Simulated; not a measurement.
# TiTe2 in the CdI2 structure: does it carry moments?

Aim: find out whether TiTe2 in the CdI2 structure keeps magnetic moments.

Method: PBE with U = 2.7 eV on Ti d, ortho-atomic projectors; plane waves, U on orthogonalised atomic orbitals unless named otherwise, collinear spin, no spin–orbit coupling.

This is a report of a sequence of runs, with most program output left out.

## Step 1: Set-up

It takes space group P-3m1 (No. 164, trigonal). Conventional cell: a = 3.807 Å, b = 3.807 Å, c = 6.403 Å, α = 90.00°, β = 90.00°, γ = 120.00°. Nearest to Ti lie 6 Te at 2.78 Å. Nearest to Te lie 3 Ti at 2.78 Å. CdI2 prototype, lattice guessed from radii. Farther neighbours and most contacts between anions are not listed.

As a file:

```cif
data_structure
_symmetry_space_group_name_H-M 'P 1'
_symmetry_Int_Tables_number 1
_cell_length_a 3.8066
_cell_length_b 3.8066
_cell_length_c 6.4028
_cell_angle_alpha 90.000
_cell_angle_beta 90.000
_cell_angle_gamma 120.000
_cell_volume 80.35
loop_
_atom_site_label
_atom_site_type_symbol
_atom_site_fract_x
_atom_site_fract_y
_atom_site_fract_z
_atom_site_occupancy
Ti1 Ti 0.00000 0.00000 0.00000 1
Te2 Te 0.33333 0.66667 0.26542 1
Te3 Te 0.66667 0.33333 0.73458 1
```

This cell was built for the study (CdI2 prototype, lattice guessed from radii), not taken from an experiment; the compound need not form in this structure.

The cell was relaxed beforehand under PBE with U = 3 eV on Ti d, ortho-atomic projectors, D3(BJ) dispersion, from parallel moments.

## Step 2: Probe run

One run in the crystal's own cell, under PBE with U = 2.7 eV on Ti d, ortho-atomic projectors, shows which elements keep a moment. Transition or f elements with 0.3 μB or more enter the spin model; moments induced on other atoms do not.

Contents of input.yaml:

```yaml
crystal:
  lattice:
    - [3.806605158, 0.0, 0.0]
    - [-1.903302579, 3.296616769, 0.0]
    - [0.0, 0.0, 6.402815561]
  atoms:
    - { symbol: Ti, position: [0.0, 0.0, 0.0], spin: 1.0 }
    - { symbol: Te, position: [0.333333333, 0.666666667, 0.265416668] }
    - { symbol: Te, position: [0.666666667, 0.333333333, 0.734583332] }
magnetization:
  spin_polarized: true
kpoints:
  mp_grid: { grid: [8, 8, 4] }
hamiltonian:
  xc: pbe
  hubbard:
    sites: [{ species: Ti, l: d, u_eff: 2.7 }]
    projectors: ortho-atomic
scf:
  occupations: { method: fermi_dirac, width: 0.05 }
output:
  eigenvalues: true
```

On the command line:

```bash
> dft run input.yaml --threads 4 --pin off --max-ram 8192MiB --backend cpu --events-out ev --progress --plain --runs-dir out
```

Wall time 5 s (4 threads of Arm Neoverse V1, shared host); peak memory 0.53 GiB; 19 s of CPU time.

Spin moment in the sphere by atom:

```tsv
atom	spin moment in the sphere (μB)
Ti1	0.171
Te2	-0.030
Te3	-0.030
```

The run ends ferromagnetic; no element reaches 0.3 μB.

## Step 3: Parallel start

The parallel start is run again with a narrower occupation width, which is kinder to small moments.

Edit input.yaml of step 2 so:

```diff
@@ -19,3 +19,3 @@
 scf:
-  occupations: { method: fermi_dirac, width: 0.05 }
+  occupations: { method: fermi_dirac, width: 0.04 }
 output:
```

Elapsed: 4.7 s, on 4 threads; peak memory 0.53 GiB.

Spin moment in the sphere by atom:

```tsv
atom	spin moment in the sphere (μB)
Ti1	0.172
Te2	-0.030
Te3	-0.030
```

The run ends ferromagnetic.

## Step 4: Compensated q=(0,0,1/2) +− start

Some crystals lose a parallel moment but keep an opposed one, so this pattern is tried.

input.yaml, the sections that differ from step 3:

```yaml
crystal:
  lattice:
    - [3.806605158, 0.0, 0.0]
    - [-1.903302579, 3.296616769, 0.0]
    - [0.0, 0.0, 12.805631122]
  atoms:
    - { symbol: Ti, position: [0.0, 0.0, 0.0], spin: 1.0 }
    - { symbol: Ti, position: [0.0, 0.0, 0.5], spin: -1.0 }
    - { symbol: Te, position: [0.333333333, 0.666666667, 0.132708334] }
    - { symbol: Te, position: [0.333333333, 0.666666667, 0.632708334] }
    - { symbol: Te, position: [0.666666667, 0.333333333, 0.367291666] }
    - { symbol: Te, position: [0.666666667, 0.333333333, 0.867291666] }
kpoints:
  mp_grid: { grid: [8, 8, 2] }
output:
  eigenvalues: true
  write_density: true
  write_potential: true
  elf: true
  volumetric_format: npy
# magnetization, hamiltonian, scf: as in step 3
```

The job ended after 7 s (4 threads; peak memory 0.79 GiB).

Spin moment in the sphere by atom:

```tsv
atom	spin moment in the sphere (μB)
Ti1	0.176
Ti2	-0.176
Te3	-0.028
Te4	0.028
Te5	0.028
Te6	-0.028
```

The run ends antiferromagnetic.

## Step 5: Compensated q=(0,1/2,1/2) +− start

This run holds the same structure in another cell (b 3.807 → 7.613 Å, c 12.806 → 7.449 Å, α 90.0 → 59.3°, β 90.0 → 104.8°).

input.yaml, the sections that differ from step 4:

```yaml
crystal:
  lattice:
    - [3.806605158, 0.0, 0.0]
    - [-3.806605158, 6.593233538, 0.0]
    - [-1.903302579, 3.296616769, 6.402815561]
  atoms:
    - { symbol: Ti, position: [0.0, 0.0, 0.0], spin: 1.0 }
    - { symbol: Ti, position: [0.0, 0.5, 0.0], spin: -1.0 }
    - { symbol: Te, position: [0.333333333, 0.2006249995, 0.265416668] }
    - { symbol: Te, position: [0.333333333, 0.7006249995, 0.265416668] }
    - { symbol: Te, position: [0.666666667, 0.7993750005, 0.734583332] }
    - { symbol: Te, position: [0.666666667, 0.2993750005, 0.734583332] }
kpoints:
  mp_grid: { grid: [10, 5, 10] }
output:
  eigenvalues: true
# magnetization, hamiltonian, scf: as in step 4
```

It took 44 s on 4 threads; peak memory 2 GiB; 2.9 min of CPU time.

Spin moment in the sphere by atom:

```tsv
atom	spin moment in the sphere (μB)
Ti1	0.217
Ti2	-0.217
Te3	0.020
Te4	-0.020
Te5	0.020
Te6	-0.020
```

The run ends antiferromagnetic.

## Step 6: Summary of results

| Property | Result |
| --- | --- |
| start “parallel +” | ferromagnetic, largest moment 0.172 μB, 0.3 meV an atom |
| start “compensated q=(0,0,1/2) +−” | antiferromagnetic, largest moment 0.176 μB, 0.0 meV an atom |
| start “compensated q=(0,1/2,1/2) +−” | antiferromagnetic, largest moment 0.217 μB, 1.7 meV an atom |

In words: TiTe2 in the CdI2 structure kept no moment of 0.3 μB in the first parallel run. Of the further starts the lowest ends antiferromagnetic, with moments up to 0.18 μB. Moments of this size hang on the mesh and the occupation width. Energies are taken at zero occupation width, and those of different cells carry their own mesh errors. The cell was built from a prototype and relaxed; a distortion that needs a larger cell, or another structure that the compound may prefer, is not captured.

[Logs and program files are shortened in this print: banners, set-up blocks, solver, clock and traceback lines can be left out without a mark of their own.]

[Logs are printed without paths, hosts, clocks, repeated set-up lines and the standing remarks that a program may print on its own settings, such as how far it seeks lower states.]

[Hosts, paths, dates, database ids (printed as entryN), source tags and the programs' standing remarks are cut or masked in the printed files.]

[Where a cell is said to come from a database of computed structures, the database is the Materials Project.]
